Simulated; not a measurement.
# 1T-BiSI monolayer in a perpendicular field, part 2 of 4

Aim: how the 1T-BiSI monolayer screens a field along its normal, and what the field does to its bands. A positive field points along +c.

Plane-wave DFT, PBE-D3(BJ), built-in PAW (the session's first sound run).

So far. Step 2 (Relaxation): The lattice constant a goes from 4.237 to 4.130 Å.

## (3) Single point, field 0

A sawtooth potential applies the field, turning back in the middle of the vacuum. With the dipole correction the typed value is the field outside the slab. The induced dipole is small, so the SCF threshold is tight.

The cell differs from the one that the last finished run ended in (c 36.971 → 21.548 Å).

The input, input.yaml:

```yaml
crystal:
  lattice:
    - [4.1304095548, 0.0, 0.0]
    - [-2.0652047774, 3.5770396025, 0.0]
    - [0.0, 0.0, 21.5481678643]
  atoms:
    - { symbol: I, position: [0.6666666667, 0.3333333333, 0.41766892] }
    - { symbol: Bi, position: [0.0, 0.0, 0.5192840821] }
    - { symbol: S, position: [0.3333333333, 0.6666666667, 0.58233108] }
kpoints:
  mp_grid: { grid: [12, 12, 1] }
  band_path:
    path: [[0, 0, 0], [0.5, 0, 0], [0.33333333, 0.33333333, 0], [0, 0, 0]]
    npoints: 16
hamiltonian:
  xc: pbe
  dispersion: d3bj
scf:
  occupations: { method: fermi_dirac, width: 0.05 }
  convergence: { dr2_threshold: 1.0e-10 }
efield:
  axis: 3
  dipole_correction: true
  ramp_position: 0.97
  ramp_width: 0.06
  amplitude: 0
output:
  dos: { projected: true, e_range: [-6, 5] }
  bader: true
  write_potential: true
  write_density: true
  volumetric_format: npy
  elf: true
```

On the command line:

```
$ dft run input.yaml --threads 4 --pin off --max-ram 6144MiB --backend cpu --events-out ev --progress --plain --runs-dir out
```

Numbers of over 12 decimals in the logs are rounded to 6 here.

What it wrote:

```text
[...]
Crystal: 3 atoms, lattice volume = 318.366 Å³
Basis set: ecut = 420 eV, 6145 PW (Γ)
Bands: 23, of which v1, the nominal top of the filled ones, is band 19 counted from 1 (18 counted from 0)
Symmetry: 6 space group operations
[...]
k-points: 19 of 144 (time reversal used)
[...]
SCF iter   1: F=—  HF=-20813.466769 eV  |F-HF|=—  |Δ(HF+E_count)|=         —  Δρ=9.63e-4  dr2=1.59e-2  ethr=1.77e-3  p=-0.016 e·Å  D=-9.11e-3 V/Å  ΔV_dip=0.20 eV  dr2_dipole=3.34e-3  V_vac-E_F(+/−)=5.21/5.01 eV  ⟨swp⟩=10.3  Hψ=2789  notcnv=0
efield: sawtooth ramp at fractional position 0.9700 (set: `efield.ramp_position`, or a place that a band, a saddle search or an elastic batch's reference lends), width 0.0600; the density the first Hamiltonian is built on has a dipole p = -0.016 e·Å; the dipole correction subtracts the counter field D = -9.11e-3 V/Å, which shifts the + side's vacuum level by +0.20 eV against the − side's; the planar-averaged density in the ramp window peaks in size at 4.6e-6 e/Å³
[...]
SCF iter   2: F=—  HF=-20813.470549 eV  |F-HF|=—  |Δ(HF+E_count)|=   3.78e-3  Δρ=1.30e-3  dr2=3.32e-2  ethr=4.18e-5  p=-0.045 e·Å  D=-2.58e-2 V/Å  ΔV_dip=0.56 eV  dr2_dipole=7.22e-3  V_vac-E_F(+/−)=5.44/4.88 eV  ⟨swp⟩=3.3  Hψ=862  notcnv=0
[...]
SCF iter  10: F=-20813.467318 eV  HF=-20813.467318 eV  |F-HF|=1.46e-11  |Δ(HF+E_count)|=  3.57e-10  Δρ=6.68e-8  dr2=1.67e-11  ethr=1.00e-12  p=-0.036 e·Å  D=-2.07e-2 V/Å  ΔV_dip=0.45 eV  dr2_dipole=3.39e-15  V_vac-E_F(+/−)=5.43/4.98 eV  ⟨swp⟩=5.2  Hψ=1489  notcnv=0
SCF 1 converged in 10 iterations: F = -20813.467318 eV  dr2 = 1.67e-11
[...]
NSCF: frozen V_eff on 49 k-points
efield: sawtooth ramp at fractional position 0.9700 (kept from the solve that this one continues, or follows in the run), width 0.0600; the density the first Hamiltonian is built on has a dipole p = -0.036 e·Å; the dipole correction subtracts the counter field D = -2.07e-2 V/Å, which shifts the + side's vacuum level by +0.45 eV against the − side's; the planar-averaged density in the ramp window peaks in size at 4.9e-6 e/Å³
[...]
SCF converged after 10 iterations
Free energy (F): -20813.467318 eV
[...]
Internal energy: -20813.467318 eV  (E = F + TS)
E sigma→0 (E₀):  -20813.467318 eV
Fermi energy:    -1.382993 eV
Dipole field:    D = -0.020723 V/Å  (p = -0.036461 e·Å, saw-weighted, corrected)
Work function:   Φ+ = 5.4313 eV   Φ− = 4.9847 eV
Levels:          The Fermi level and band energies are counted from a zero that moves with the ramp; work functions are not
[...]
--- Band table (eV; the first three rows and the last of 19) ---
  k-point 0: bands = [... 15 lower, -3.8209, -2.9540, -2.6930, -2.6930, -0.4457, 0.4315, 0.4315, 3.0851]
  k-point 1: bands = [... 15 lower, -3.8047, -3.0462, -2.7166, -2.6836, -0.2657, 0.4480, 0.5423, 3.1994]
  k-point 2: bands = [... 15 lower, -3.9102, -3.5307, -2.7910, -2.4902, -0.1729, 0.8081, 0.8102, 3.4294]
  k-point 18: bands = [... 15 lower, -5.3845, -3.6444, -3.6299, -2.8263, 1.1407, 1.2089, 1.5904, 5.1800]
--- Bader charges: 3 sites ---
  site symbol  charge [e]  shift [e]
     0      I     -0.4145     0.0000
     1     Bi      1.1988     0.0001
     2      S     -0.7843     0.0001
  estimated error of the sums over rays = 3.3e-4 e
```

The job ended after 5.5 s (4 threads of AMD EPYC 9R45, shared host; peak memory 0.76 GiB; 21 s of CPU time).

This step gave:

- dipole along the normal: -0.03646 e·Å
- gap along the path: 1.997 eV
- smallest direct gap along the path: 2.247 eV
- step between the vacuum levels: 0.4466 eV
- ionisation energy, upper face: 6.491 eV
- electron affinity, upper face: 4.494 eV
- ionisation energy, lower face: 6.045 eV
- gap, the smaller of path and mesh: 1.997 eV

Running mean over a fixed 2.7 Å (it still follows the layers) of the planar mean; the ramp of the sawtooth is left out. Electron's electrostatic potential energy less the Fermi level against z:

z (Å), electron's electrostatic potential energy less the Fermi level (eV) and a bar from the least value:
```
      3.0       4.98 #############################
      3.5       4.98 #############################
      4.0       4.98 #############################
      4.5       4.98 #############################
      5.0       4.98 #############################
      5.5       4.97 #############################
      6.0       4.94 #############################
      6.5       4.76 ############################
      7.0       4.06 ###########################
      7.5       2.93 ########################
      8.0       1.78 #####################
      8.5       0.57 ##################
      9.0      -0.42 ################
      9.5      -2.08 ############
     10.0      -4.22 #######
     10.5      -5.78 ###
     11.0      -6.49 #
     11.5      -7.00 
     12.0      -6.45 #
     12.5      -3.81 ########
     13.0      -0.69 ###############
     13.5       1.57 #####################
     14.0       3.43 #########################
     14.5       4.80 ############################
     15.0       5.30 ##############################
     15.5       5.40 ##############################
     16.0       5.42 ##############################
     16.5       5.43 ##############################
     17.0       5.43 ##############################
     17.5       5.43 ##############################
     18.0       5.43 ##############################
     18.5       5.43 ##############################
```

The density of states has structure finer than the step of the table below, so its rows give means over 0.25 eV, whole bins alone (the curve runs from -6 to 2.93 eV). Peaks (eV: height): -4.810: 7.29, -2.420: 7.43, -2.310: 8.41, -2.200: 11.0, -1.400: 10.0, 2.600: 8.13, 2.880: 15.8.

Table of density of states by energy, zero at the Fermi level of the run, which the smearing sets inside the gap; means over each step:

energy (eV), density of states (states/eV a cell) and a bar:
```
    -5.25        0.0 
    -5.00        0.5 ##
    -4.75        3.2 ################
    -4.50        1.4 #######
    -4.25        3.0 ###############
    -4.00        2.1 ##########
    -3.75        2.4 ############
    -3.50        3.5 #################
    -3.25        2.9 ##############
    -3.00        1.8 #########
    -2.75        1.3 #######
    -2.50        3.5 #################
    -2.25        6.1 ##############################
    -2.00        3.4 #################
    -1.75        3.4 #################
    -1.50        4.7 #######################
    -1.25        3.6 ##################
    -1.00        0.4 ##
    -0.75        0.0 
    -0.50        0.0 
    -0.25        0.0 
     0.00        0.0 
     0.25        0.0 
     0.50        0.0 
     0.75        0.0 
     1.00        0.2 #
     1.25        1.3 ######
     1.50        2.5 ############
     1.75        2.0 ##########
     2.00        2.2 ###########
     2.25        2.5 #############
     2.50        4.4 ######################
     2.75        6.0 ##############################
```

Projected DOS per atom over height of the atomic layer and energy from the Fermi level. Layers: I Bi S from below.

Ten even steps from '_' (0.00 states/eV) to '@' (3.70 states/eV), each cell a mean:
```
::@@++
__==..
__--..
__--..
__..__
______
______
______
______
____..
++..==
**__--
##__++
--__--
......
--::--
..::::
::::::
..::..
__..__
______
______
```
Columns: height of the atomic layer (Å) from 9 to 12.5 (not evenly spaced); rows upwards: energy from the Fermi level (eV) from -5.96 to 2.86.

The electronic bands at the labelled points (eV, zero at the Fermi level of the run, which the smearing sets inside the gap):

```
  point  band 16  band 17  band 18  band 19  band 20  band 21  band 22  band 23
      Γ    -2.44    -1.57    -1.31    -1.31     0.94     1.81     1.81     4.47
halfway    -3.01    -2.19    -1.52    -1.28     1.33     2.48     2.61     4.93
      M    -3.52    -2.37    -1.79    -1.74     1.46     2.84     2.89     4.43
halfway    -3.46    -2.28    -2.22    -1.45     2.10     2.61     2.90     5.19
      K    -4.00    -2.26    -2.25    -1.44     2.52     2.59     2.97     6.56
halfway    -2.71    -2.34    -1.86    -1.10     1.73     2.33     2.66     5.28
      Γ    -2.44    -1.57    -1.31    -1.31     0.94     1.81     1.81     4.47
```

The electronic bands as a text plot (rows in eV, shown from -4.9 to 4.4 only):

```
    4.2 |                    +
    3.8 |
    3.5 |
    3.1 |                ++++++++++++++++++++
    2.7 |          ++++++++++++++++++++++++++++++++++++++
    2.3 |      ++++                ++++     +++++  +++++++++
    1.9 |++++++                  ++              +++++   ++++++++
    1.5 |          ++++++++++++++                     ++++
    1.1 |++++++++++                                       +++++++
    0.7 |
    0.3 |
   -0.1 |
   -0.5 |
   -0.8 |
   -1.2 |************               ***     *********************
   -1.6 |****   ********************   *****          ***********
   -2.0 |    ***********       ****   *   ************   ***
   -2.4 |*******        *****************************************
   -2.8 |*** ******                                ***    ***  **
   -3.2 |   *      *****                       ****    ***  ***
   -3.6 |    ***      *****************     ***       *  ***
   -4.0 |       ***            ****    *****       ******
   -4.4 |          ***             *****  **********
   -4.7 |             **************************
         Γ                   M           K                      Γ
```

Valence density in the ca plane at fractional y = 0.000, with atoms of Bi within 0.2 Å of it. It is the smooth field of the valence electrons, not physical close to the nuclei.

Ten steps, logarithmic in the rise over the least value, from '0' (0.0 e/Å³) to '9' (7.5 e/Å³), each cell a mean:
```
00000000000000000000113699974200000000000000
00000000000000000011113578753110000000000000
00000000000000000112222344432210000000000000
00000000000000001223222222222221000000000000
00000000000000001233322111222221000000000000
00000000000000001233332111223321100000000000
00000000000000001233322112222221000000000000
00000000000000001122222233332211000000000000
00000000000000000111122456643110000000000000
00000000000000000001113689863210000000000000
00000000000000000000124799974200000000000000
```
Columns run along c (16.0 Å, from fractional 0.10 to 0.84 of the cell), rows up along a (4.1 Å). Atoms in or near the plane, at fractional coordinates: Bi at (0.52, 0.00).

Electrostatic potential energy in the ca plane at fractional y = 0.000, with atoms of Bi within 0.2 Å of it. With pseudopotentials it is smooth inside the atoms' cores, unlike the true potential.

Values in eV, 6 rows by 16 columns, each cell a mean:
```
  4   4   4   4   4   4   3   1 -22 -38 -10   2   4   4   4   4
  4   4   4   4   4   3   2   0  -5 -12  -1   3   4   4   4   4
  4   4   4   4   4   3  -1  -3   1   0   0   2   4   4   4   4
  4   4   4   4   4   3   0  -2   0  -1   0   2   4   4   4   4
  4   4   4   4   4   3   2   1 -10 -22  -3   3   4   4   4   4
  4   4   4   4   4   4   3   1 -26 -38 -13   2   4   4   4   4
```
Columns run along c (16.0 Å, from fractional 0.10 to 0.84 of the cell; values clipped at the 3rd and 97th percentile), rows up along a (4.1 Å). Atoms in or near the plane, at fractional coordinates: Bi at (0.52, 0.00).

ELF in the ca plane at fractional y = 0.000, with atoms of Bi within 0.2 Å of it. It is the smooth field of the valence electrons, not physical close to the nuclei.

Values, 6 rows by 16 columns, each cell a mean:
```
0.00 0.00 0.00 0.01 0.06 0.10 0.36 0.25 0.33 0.07 0.01 0.00 0.00 0.00 0.00 0.00
0.00 0.00 0.01 0.10 0.44 0.51 0.28 0.35 0.33 0.30 0.08 0.01 0.00 0.00 0.00 0.00
0.00 0.00 0.02 0.27 0.71 0.74 0.36 0.16 0.58 0.63 0.24 0.02 0.00 0.00 0.00 0.00
0.00 0.00 0.01 0.23 0.68 0.72 0.33 0.19 0.52 0.58 0.21 0.02 0.00 0.00 0.00 0.00
0.00 0.00 0.00 0.06 0.30 0.37 0.30 0.39 0.30 0.19 0.04 0.00 0.00 0.00 0.00 0.00
0.00 0.00 0.00 0.01 0.03 0.07 0.37 0.20 0.34 0.06 0.00 0.00 0.00 0.00 0.00 0.00
```
Columns run along c (16.0 Å, from fractional 0.18 to 0.92 of the cell), rows up along a (4.1 Å). Atoms in or near the plane, at fractional coordinates: Bi at (0.52, 0.00).

The gap is 2.00 eV, with the valence edge 6.49 eV and the conduction edge 4.49 eV under the upper vacuum level. Spin-orbit coupling, left out in this run, matters for the bands of elements this heavy.

## (4) Single point, field 0.1 V/Å

input.yaml, as its differences from that of step 3:

```diff
@@ -25,6 +25,4 @@
   ramp_width: 0.06
-  amplitude: 0
+  amplitude: 0.1
 output:
-  dos: { projected: true, e_range: [-6, 5] }
-  bader: true
   write_potential: true
@@ -32,2 +30 @@
   volumetric_format: npy
-  elf: true
```

What it wrote:

```text
[...]
Crystal: 3 atoms, lattice volume = 318.366 Å³
Basis set: ecut = 420 eV, 6145 PW (Γ)
Bands: 23, of which v1, the nominal top of the filled ones, is band 19 counted from 1 (18 counted from 0)
Symmetry: 6 space group operations
[...]
k-points: 19 of 144 (time reversal used)
[...]
--- Band table (eV; the first three rows and the last of 19) ---
  k-point 0: bands = [... 15 lower, -3.8228, -2.9455, -2.7116, -2.7116, -0.4585, 0.4252, 0.4252, 2.8482]
  k-point 1: bands = [... 15 lower, -3.8124, -3.0608, -2.7348, -2.6835, -0.2760, 0.4390, 0.5360, 2.9515]
  k-point 2: bands = [... 15 lower, -3.9263, -3.5405, -2.8085, -2.4934, -0.1800, 0.7972, 0.8038, 3.1892]
  k-point 18: bands = [... 15 lower, -5.3944, -3.6510, -3.6485, -2.8366, 1.1336, 1.2014, 1.5818, 5.1945]
[key lines of the parts left out:]
SCF converged after 12 iterations
Free energy (F): -20813.465918 eV
Fermi energy:    -1.391465 eV
Dipole field:    D = 0.004810 V/Å  (p = 0.008462 e·Å, saw-weighted, corrected)
```

Elapsed: 2.8 s, on 4 threads; peak memory 0.68 GiB; 10 s of CPU time.

The dipole is 0.00846 e·Å, 0.0449 e·Å from its value without field, and the gap 1.989 eV.

## (5) Atoms held, field -0.1 V/Å

input.yaml, as its differences from that of step 4:

```diff
@@ -25,3 +25,3 @@
   ramp_width: 0.06
-  amplitude: 0.1
+  amplitude: -0.1
 output:
```

What it wrote:

```text
[...]
Crystal: 3 atoms, lattice volume = 318.366 Å³
Basis set: ecut = 420 eV, 6145 PW (Γ)
Bands: 23, of which v1, the nominal top of the filled ones, is band 19 counted from 1 (18 counted from 0)
Symmetry: 6 space group operations
[...]
k-points: 19 of 144 (time reversal used)
[...]
--- Band table (eV; the first three rows and the last of 19) ---
  k-point 0: bands = [... 15 lower, -3.8198, -2.9633, -2.6753, -2.6753, -0.4338, 0.4370, 0.4370, 3.2233]
  k-point 1: bands = [... 15 lower, -3.7978, -3.0328, -2.6994, -2.6842, -0.2565, 0.4559, 0.5479, 3.3596]
  k-point 2: bands = [... 15 lower, -3.8953, -3.5217, -2.7744, -2.4877, -0.1667, 0.8157, 0.8177, 3.5611]
  k-point 18: bands = [... 15 lower, -5.3757, -3.6385, -3.6123, -2.8169, 1.1468, 1.2155, 1.5980, 5.1626]
[key lines of the parts left out:]
SCF converged after 12 iterations
Free energy (F): -20813.473210 eV
Fermi energy:    -1.375377 eV
Dipole field:    D = -0.046253 V/Å  (p = -0.081378 e·Å, saw-weighted, corrected)
```

The job ended after 2.8 s (4 threads; peak memory 0.71 GiB).

The dipole is -0.0814 e·Å, -0.0449 e·Å from its value without field, and the gap 2.005 eV.

## (6) Single point, field 0.2 V/Å

input.yaml, as its differences from that of step 5:

```diff
@@ -25,3 +25,3 @@
   ramp_width: 0.06
-  amplitude: -0.1
+  amplitude: 0.2
 output:
```

What it wrote:

```text
[...]
Crystal: 3 atoms, lattice volume = 318.366 Å³
Basis set: ecut = 420 eV, 6145 PW (Γ)
Bands: 23, of which v1, the nominal top of the filled ones, is band 19 counted from 1 (18 counted from 0)
Symmetry: 6 space group operations
[...]
k-points: 19 of 144 (time reversal used)
[...]
--- Band table (eV; the first three rows and the last of 19) ---
  k-point 0: bands = [... 15 lower, -3.8256, -2.9379, -2.7311, -2.7311, -0.4724, 0.4180, 0.4180, 2.5608]
  k-point 1: bands = [... 15 lower, -3.8209, -3.0765, -2.7539, -2.6838, -0.2872, 0.4289, 0.5288, 2.6575]
  k-point 2: bands = [... 15 lower, -3.9435, -3.5510, -2.8268, -2.4973, -0.1881, 0.7849, 0.7966, 2.8996]
  k-point 18: bands = [... 15 lower, -5.4053, -3.6678, -3.6584, -2.8478, 1.1256, 1.1928, 1.5724, 5.2061]
[key lines of the parts left out:]
SCF converged after 14 iterations
Free energy (F): -20813.469010 eV
Fermi energy:    -1.400817 eV
Dipole field:    D = 0.030342 V/Å  (p = 0.053383 e·Å, saw-weighted, corrected)
```

Wall time 3 s (4 threads); peak memory 0.7 GiB; 11 s of CPU time.

The dipole is 0.0534 e·Å, 0.0898 e·Å from its value without field, and the gap 1.980 eV.

## (7) Single point, field -0.2 V/Å

input.yaml, as its differences from that of step 6:

```diff
@@ -25,3 +25,3 @@
   ramp_width: 0.06
-  amplitude: 0.2
+  amplitude: -0.2
 output:
```

What it wrote:

```text
[...]
Crystal: 3 atoms, lattice volume = 318.366 Å³
Basis set: ecut = 420 eV, 6145 PW (Γ)
Bands: 23, of which v1, the nominal top of the filled ones, is band 19 counted from 1 (18 counted from 0)
Symmetry: 6 space group operations
[...]
k-points: 19 of 144 (time reversal used)
[...]
--- Band table (eV; the first three rows and the last of 19) ---
  k-point 0: bands = [... 15 lower, -3.8197, -2.9735, -2.6586, -2.6586, -0.4230, 0.4417, 0.4417, 3.0098]
  k-point 1: bands = [... 15 lower, -3.7917, -3.0206, -2.6852, -2.6830, -0.2482, 0.4627, 0.5526, 3.1032]
  k-point 2: bands = [... 15 lower, -3.8816, -3.5134, -2.7587, -2.4859, -0.1616, 0.8204, 0.8261, 3.3266]
  k-point 18: bands = [... 15 lower, -5.3680, -3.6333, -3.5955, -2.8082, 1.1519, 1.2211, 1.6047, 5.1419]
[key lines of the parts left out:]
SCF converged after 12 iterations
Free energy (F): -20813.483595 eV
Fermi energy:    -1.368616 eV
Dipole field:    D = -0.071794 V/Å  (p = -0.126314 e·Å, saw-weighted, corrected)
```

Wall time 2.8 s (4 threads); peak memory 0.71 GiB; 10 s of CPU time.

The dipole is -0.126 e·Å, -0.0899 e·Å from its value without field, and the gap 2.013 eV.

## (8) Single point, field 0.35 V/Å

input.yaml, as its differences from that of step 7:

```diff
@@ -25,4 +25,6 @@
   ramp_width: 0.06
-  amplitude: -0.2
+  amplitude: 0.35
 output:
+  dos: { projected: true, e_range: [-6, 5] }
+  bader: true
   write_potential: true
@@ -30 +32,2 @@
   volumetric_format: npy
+  elf: true
```

What it wrote:

```text
[...]
Crystal: 3 atoms, lattice volume = 318.366 Å³
Basis set: ecut = 420 eV, 6145 PW (Γ)
Bands: 23, of which v1, the nominal top of the filled ones, is band 19 counted from 1 (18 counted from 0)
Symmetry: 6 space group operations
[...]
k-points: 19 of 144 (time reversal used)
[...]
k-point 2: bands = [... 15 lower, -3.9714, -3.5682, -2.8560, -2.5045, -0.2023, 0.7634, 0.7842, 2.3798]
  k-point 18: bands = [... 15 lower, -5.4236, -3.6986, -3.6710, -2.8660, 1.1116, 1.1780, 1.5566, 5.2168]
--- Bader charges: 3 sites ---
  site symbol  charge [e]  shift [e]
     0      I     -0.4364     0.0000
     1     Bi      1.1972     0.0001
     2      S     -0.7608     0.0001
  estimated error of the sums over rays = 3.3e-4 e
[key lines of the parts left out:]
SCF converged after 14 iterations
Free energy (F): -20813.482074 eV
Fermi energy:    -1.416567 eV
Dipole field:    D = 0.068669 V/Å  (p = 0.120816 e·Å, saw-weighted, corrected)
```

Wall time 5.8 s (4 threads); peak memory 0.73 GiB.

The dipole is 0.121 e·Å, 0.157 e·Å from its value without field, and the gap 1.967 eV.

[end of part 2 of 4]

[Logs are printed without paths, hosts, clocks, repeated set-up lines and the standing remarks that a program may print on its own settings, such as how far it seeks lower states.]

[Hosts, paths, dates, database ids (printed as entryN), source tags and the programs' standing remarks are cut or masked in the printed files.]

[Maps of the electrostatic potential energy from the program leave out the sawtooth potential of an applied field or a dipole correction, so their vacuum need not be flat; planar profiles and work functions include it.]

[The density of states shown here was stored with 400 of the rows of the run's finer table, so its peaks can read low, often by over a quarter, or be missed, and its means over a window can be off by a tenth or more.]
